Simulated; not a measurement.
# TiCdSe3 (model cell, started as cubic perovskite with Ti in the octahedra): phonon inputs changed, part 2 of 2

Which inputs matter for the phonons of TiCdSe3 (model cell, started as cubic perovskite with Ti in the octahedra), and which break the run?

DFT PBE, scalar-relativistic, plane waves, PAW.

So far, highest frequency on the path or at a solved wavevector (cm⁻¹): step 3 (the dispersion) 251.

The structure was built from a prototype and need not be the compound's stable phase.

## 5. Test: a typed displacement of 0.08 Å

The change under test: a typed displacement of 0.08 Å. A short step drowns in force noise and a long one picks up anharmonic terms. Against the base run the input also has finite displacements, to which this key belongs, in place of linear response, in the unit cell.

File input.yaml:

```yaml
crystal:
  lattice:
    - [4.9773704866, 0.0, 0.0]
    - [0.0, 4.9773704866, 0.0]
    - [0.0, 0.0, 4.9773704866]
  atoms:
    - { symbol: Cd, position: [0.0, 0.0, 0.0] }
    - { symbol: Ti, position: [0.5, 0.5, 0.5] }
    - { symbol: Se, position: [0.5, 0.5, 0.0] }
    - { symbol: Se, position: [0.5, 0.0, 0.5] }
    - { symbol: Se, position: [0.0, 0.5, 0.5] }
kpoints:
  mp_grid: { grid: [8, 8, 8] }
hamiltonian:
  xc: pbe
scf:
  occupations: { method: methfessel_paxton, width: 0.2 }
output:
  eigenvalues: true
phonons:
  method: fd
  supercell: [1, 1, 1]
  amplitude: 0.08
```

Launch:

```sh
$ dft run input.yaml --threads 8 --pin off --max-ram 14336MiB --backend cpu --events-out ev --progress --plain --runs-dir out
```

Numbers of over 12 decimals in the logs are rounded to 6 here.

The log of the run:

```text
[...]
Crystal: 5 atoms, lattice volume = 123.310 Å³
Basis set: ecut = 420 eV, 2469 PW (Γ), exchange–correlation on 72×72×72 points (8 copies of the dense FFT grid, shifted against one another)
Bands: 48, of which v1, the nominal top of the filled ones, is band 40 counted from 1 (39 counted from 0)
Symmetry: 48 space group operations
k-points: 35 of 512
[...]
SCF iter   1: F=—  HF=-27163.225994 eV  |F-HF|=—  |Δ(HF+E_count)|=         —  Δρ=1.46e-3  dr2=1.48e-3  ethr=1.77e-3  ⟨swp⟩=5.9  Hψ=5628  notcnv=0
[...]
SCF iter   8: F=-27163.228188 eV  HF=-27163.228188 eV  |F-HF|=5.86e-10  |Δ(HF+E_count)|=   1.14e-9  S|Δr|=    0.00e0  Δρ=6.71e-7  dr2=8.14e-10  ethr=1.25e-12  ⟨swp⟩=6.2  Hψ=6972  notcnv=0
SCF 1 converged in 8 iterations: F = -27163.228188 eV  dr2 = 8.14e-10
[...]
Symmetry: 6 space group operations
k-points: 65 of 512 (time reversal used)
[...]
SCF iter   9: F=-27163.230460 eV  HF=-27163.230460 eV  |F-HF|=3.64e-11  |Δ(HF+E_count)|=  9.46e-11  S|Δr|=    0.00e0  Δρ=2.88e-7  dr2=8.15e-11  ethr=1.00e-12  ⟨swp⟩=2.9  Hψ=11783  notcnv=0
SCF 2 converged in 9 iterations: F = -27163.230460 eV  dr2 = 8.15e-11
[...]
SCF iter  10: F=-27163.230238 eV  HF=-27163.230238 eV  |F-HF|=3.64e-12  |Δ(HF+E_count)|=  6.91e-11  S|Δr|=    0.00e0  Δρ=1.59e-7  dr2=1.91e-11  ethr=1.00e-12  ⟨swp⟩=4.0  Hψ=10091  notcnv=0
SCF 3 converged in 10 iterations: F = -27163.230238 eV  dr2 = 1.91e-11
Symmetry: 2 space group operations
k-points: 150 of 512 (time reversal used)
[...]
SCF iter   9: F=-27163.221087 eV  HF=-27163.221087 eV  |F-HF|=9.46e-11  |Δ(HF+E_count)|=  1.20e-10  S|Δr|=    0.00e0  Δρ=2.11e-7  dr2=9.26e-11  ethr=1.00e-12  ⟨swp⟩=4.0  Hψ=25682  notcnv=0
SCF 4 converged in 9 iterations: F = -27163.221087 eV  dr2 = 9.26e-11
the harmonic batch is solved at displacements of 0.04 Å and a dr2 threshold of 1.0e-9 eV too, to whose constants those of the typed 0.08 Å and 1.0e-9 eV are held (scf.occupations.method, Limitations)
SCF iter   1: F=—  HF=-27163.225994 eV  |F-HF|=—  |Δ(HF+E_count)|=         —  Δρ=1.46e-3  dr2=1.48e-3  ethr=1.77e-3  ⟨swp⟩=5.9  Hψ=5628  notcnv=0
[...]
SCF iter   8: F=-27163.228188 eV  HF=-27163.228188 eV  |F-HF|=5.86e-10  |Δ(HF+E_count)|=   1.14e-9  S|Δr|=    0.00e0  Δρ=6.71e-7  dr2=8.14e-10  ethr=1.25e-12  ⟨swp⟩=6.2  Hψ=6972  notcnv=0
SCF 5 converged in 8 iterations: F = -27163.228188 eV  dr2 = 8.14e-10
[...]
SCF iter   8: F=-27163.228758 eV  HF=-27163.228758 eV  |F-HF|=7.28e-12  |Δ(HF+E_count)|=  7.28e-12  S|Δr|=    0.00e0  Δρ=1.92e-7  dr2=5.91e-11  ethr=1.00e-12  ⟨swp⟩=3.0  Hψ=11579  notcnv=0
SCF 6 converged in 8 iterations: F = -27163.228758 eV  dr2 = 5.91e-11
[...]
SCF iter   9: F=-27163.228793 eV  HF=-27163.228793 eV  |F-HF|=2.18e-11  |Δ(HF+E_count)|=  2.55e-11  S|Δr|=    0.00e0  Δρ=2.08e-7  dr2=4.15e-11  ethr=1.00e-12  ⟨swp⟩=2.2  Hψ=11707  notcnv=0
SCF 7 converged in 9 iterations: F = -27163.228793 eV  dr2 = 4.15e-11
[...]
SCF iter   8: F=-27163.226413 eV  HF=-27163.226413 eV  |F-HF|=0.00e0  |Δ(HF+E_count)|=  2.95e-10  S|Δr|=    0.00e0  Δρ=2.28e-7  dr2=6.60e-11  ethr=1.00e-12  ⟨swp⟩=3.0  Hψ=28654  notcnv=0
SCF 8 converged in 8 iterations: F = -27163.226413 eV  dr2 = 6.60e-11
WARN: the harmonic batch is taken at displacements of 0.04 Å and a dr2 threshold of 1.0e-9 eV from here on, in place of the typed 0.08 Å and 1.0e-9 eV, a step that its levels, its solves or its constants may not bear out (scf.occupations.method, Limitations); of what is allowed (1 % of a squared frequency or a pattern's product, and what the solves leave) the two part by 3.68
[...]
SCF iter   1: F=—  HF=-27163.225994 eV  |F-HF|=—  |Δ(HF+E_count)|=         —  Δρ=1.46e-3  dr2=1.48e-3  ethr=1.77e-3  ⟨swp⟩=5.9  Hψ=5628  notcnv=0
[...]
SCF iter   8: F=-27163.228188 eV  HF=-27163.228188 eV  |F-HF|=5.86e-10  |Δ(HF+E_count)|=   1.14e-9  S|Δr|=    0.00e0  Δρ=6.71e-7  dr2=8.14e-10  ethr=1.25e-12  ⟨swp⟩=6.2  Hψ=6972  notcnv=0
SCF 9 converged in 8 iterations: F = -27163.228188 eV  dr2 = 8.14e-10
[...]
SCF iter   8: F=-27163.228331 eV  HF=-27163.228331 eV  |F-HF|=7.28e-12  |Δ(HF+E_count)|=    0.00e0  S|Δr|=    0.00e0  Δρ=1.14e-7  dr2=1.75e-11  ethr=1.00e-12  ⟨swp⟩=4.0  Hψ=10292  notcnv=0
SCF 10 converged in 8 iterations: F = -27163.228331 eV  dr2 = 1.75e-11
[...]
SCF iter   9: F=-27163.228344 eV  HF=-27163.228344 eV  |F-HF|=7.28e-12  |Δ(HF+E_count)|=  7.28e-12  S|Δr|=    0.00e0  Δρ=8.49e-8  dr2=1.03e-11  ethr=1.00e-12  ⟨swp⟩=4.0  Hψ=10232  notcnv=0
SCF 11 converged in 9 iterations: F = -27163.228344 eV  dr2 = 1.03e-11
[...]
SCF iter   8: F=-27163.227744 eV  HF=-27163.227744 eV  |F-HF|=0.00e0  |Δ(HF+E_count)|=  8.37e-11  S|Δr|=    0.00e0  Δρ=1.13e-7  dr2=1.42e-11  ethr=1.00e-12  ⟨swp⟩=4.1  Hψ=25713  notcnv=0
SCF 12 converged in 8 iterations: F = -27163.227744 eV  dr2 = 1.42e-11
the harmonic batch is taken at displacements of 0.02 Å and a dr2 threshold of 1.0e-9 eV from here on, in place of 0.04 Å and 1.0e-9 eV, a step that its levels, its solves or its constants may not bear out (scf.occupations.method, Limitations); of what is allowed (1 % of a squared frequency or a pattern's product, and what the solves leave) the two part by 0.51
SCF converged after 8 iterations
[...]
Free energy (F): -27163.228188 eV
[...]
Internal energy: -27163.230922 eV  (E = F + TS)
E sigma→0 (E₀):  -27163.228872 eV
Entropy (-TS):   0.002734 eV (0.547 meV/atom)
Fermi energy:    8.660691 eV
[...]
--- Band table (eV; the first three rows and the last of 35) ---
  k-point 0: bands = [... 36 lower, 7.6985, 7.6985, 8.3828, 8.3828, 8.3828, 8.7131, 8.7131, 8.7131, ... 4 higher]
  k-point 1: bands = [... 36 lower, 7.4199, 7.6302, 8.2146, 8.2146, 8.2505, 8.7163, 9.1810, 9.1810, ... 4 higher]
  k-point 2: bands = [... 36 lower, 6.8606, 7.4769, 8.2160, 8.2160, 8.7233, 8.7241, 9.7617, 9.7617, ... 4 higher]
  k-point 34: bands = [... 36 lower, 5.3078, 7.0575, 9.1753, 9.1753, 9.1753, 10.2322, 10.2322, 10.2322, ... 4 higher]
--- Phonons: 3 displaced members + reference (amplitude 0.02 Å, Σ member SCF iterations 25) ---
  symmetry images taken by strict's conditions (phonons.symmetry_images: auto; settled by no image being taken that strict refuses)
  ASR residual: 6.762e-3 → 0.000e0 eV/Å²; symmetrization residual: 2.503e-3 eV/Å²
  largest component of a force at the reference: 1.3e-28 eV/Å
  ASR residual per site (eV/Å²): 4.77e-4 6.76e-3 2.94e-3 2.94e-3 2.94e-3
[...]
```

Wall time 60 s (8 threads of Arm Neoverse V2, shared host); peak memory 1 GiB; 7.6 min of CPU time.

Numbers from this step:

* sum-rule residual before enforcement: 0.006762 eV/Å²
* highest optical mode at the zone centre (no LO-TO term): 201.2 cm⁻¹
* lowest optical zone-centre mode: -125.7 cm⁻¹

Patterns of degenerate modes are one choice out of their space. The modes at Γ (shares of kinetic energy by element, %) (negative means imaginary):

| mode | frequency (cm⁻¹) | symmetry | Cd % | Ti % | Se % |
| --- | --- | --- | --- | --- | --- |
| 1 | -125.7 | T1u | 2 | 62 | 36 |
| 2 | -125.7 | T1u | 2 | 62 | 36 |
| 3 | -125.7 | T1u | 2 | 62 | 36 |
| 4 | -76.7 | T2u | 0 | 0 | 100 |
| 5 | -76.7 | T2u | 0 | 0 | 100 |
| 6 | -76.7 | T2u | 0 | 0 | 100 |
| 7 | -44.5 | T1u | 69 | 13 | 18 |
| 8 | -44.5 | T1u | 69 | 13 | 18 |
| 9 | -44.5 | T1u | 69 | 13 | 18 |
| 10 | 0.0 | acoustic | 28 | 12 | 60 |
| 11 | 0.0 | acoustic | 28 | 12 | 60 |
| 12 | 0.0 | acoustic | 28 | 12 | 60 |
| 13 | 201.2 | T1u | 0 | 14 | 86 |
| 14 | 201.2 | T1u | 0 | 14 | 86 |
| 15 | 201.2 | T1u | 0 | 14 | 86 |

With finite displacements and a typed displacement of 0.08 Å in place of linear response, the modes at Γ move by up to 0.1 cm⁻¹. The program judged the typed step too long and went on with 0.02 Å, as its log says.

## 6. What came out

- highest optical mode at the zone centre (no LO-TO term), base: 201 cm⁻¹
- lowest optical zone-centre mode, base: -126 cm⁻¹
- highest optical mode at the zone centre (no LO-TO term), a typed displacement of 0.08 Å: 201 cm⁻¹
- lowest optical zone-centre mode, a typed displacement of 0.08 Å: -126 cm⁻¹

**Reading.** With Anderson mixing at beta 1.5 the run was refused at the start: mixing far too strong. With finite displacements and a typed displacement of 0.08 Å in place of linear response, the modes at Γ move by up to 0.1 cm⁻¹. The program judged the typed step too long and went on with 0.02 Å, as its log says. The base run itself has imaginary modes: it ran to its end, but the structure is not a minimum. With no gap, or one that is small against the smearing, the frequencies hang on the k mesh and the smearing, most of all near Kohn anomalies. The starting cell was built on a prototype and not taken from a measurement, so the phase need not exist. These are harmonic frequencies at zero temperature: anharmonic shifts, linewidths and thermal expansion are left out.

[Logs are printed without paths, hosts, clocks, repeated set-up lines and the standing remarks that a program may print on its own settings, such as how far it seeks lower states.]

[Hosts, paths, dates, database ids (printed as entryN), source tags and the programs' standing remarks are cut or masked in the printed files.]
